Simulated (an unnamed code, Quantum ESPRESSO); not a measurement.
# 1T-ZrS2 on 1T-SnS2, AA stacking: the dipole at a withheld member of a series

Method. Quantum ESPRESSO 7.5, PBE, GBRV ultrasoft. Cell and atoms are relaxed without a field with a D3(BJ) correction and then held. Sawtooth field with dipole correction, 17 Å of vacuum in the starting cell, Fermi-Dirac smearing of 0.002 Ry; bands along a path at each field. The series steps the field along the normal.

| field along the normal | dipole (e Å) |
| --- | --- |
| 0 V/Å | 0.001 |
| 0.05 V/Å | 0.032 |
| 0.1 V/Å | 0.063 |
| 0.2 V/Å | 0.124 |
| 0.3 V/Å | 0.185 |

To predict: What is the dipole at 0.4 V/Å?

**Fit.** The rows at 0.2 V/Å and 0.3 V/Å give a slope of (0.185 − (0.124))/(0.3 − (0.2)) = 0.61, so a straight line gives 0.246 e Å. A parabola through these and the row at 0.1 V/Å gives 0.246 e Å.

**Check.** 0.247 e Å. The line misses by −0.001 and the parabola by −0.001 e Å. Both misses are under 5 % of the step from the nearer row.

**Limits.** Ions are held; semilocal gaps are too small; in strong fields empty levels can belong to the vacuum; one stacking. The layers share one strained lattice. Members without a usable value, or on the other side of zero field or charge, are not listed.

Wall times in the study that this comes from, which may hold more runs than are used here (PBE, ZrSnS4, 6 atoms), all on 4 MPI ranks of Arm Neoverse V1, shared host:

| program | run | k-mesh | cutoff | runs | wall time |
| --- | --- | --- | --- | --- | --- |
| Quantum ESPRESSO's pw.x | SCF | 12×12×1 | 40 Ry | 11 | 2.3 to 15 min each |
| Quantum ESPRESSO's pp.x | post-processing | – | – | 11 | 1.3 to 1.4 s each |
| Quantum ESPRESSO's pw.x | bands at fixed density | – | 40 Ry | 11 | 50 to 59 s each |

Each time is that of one step. Some steps read the files of earlier runs, which need not all be listed here.
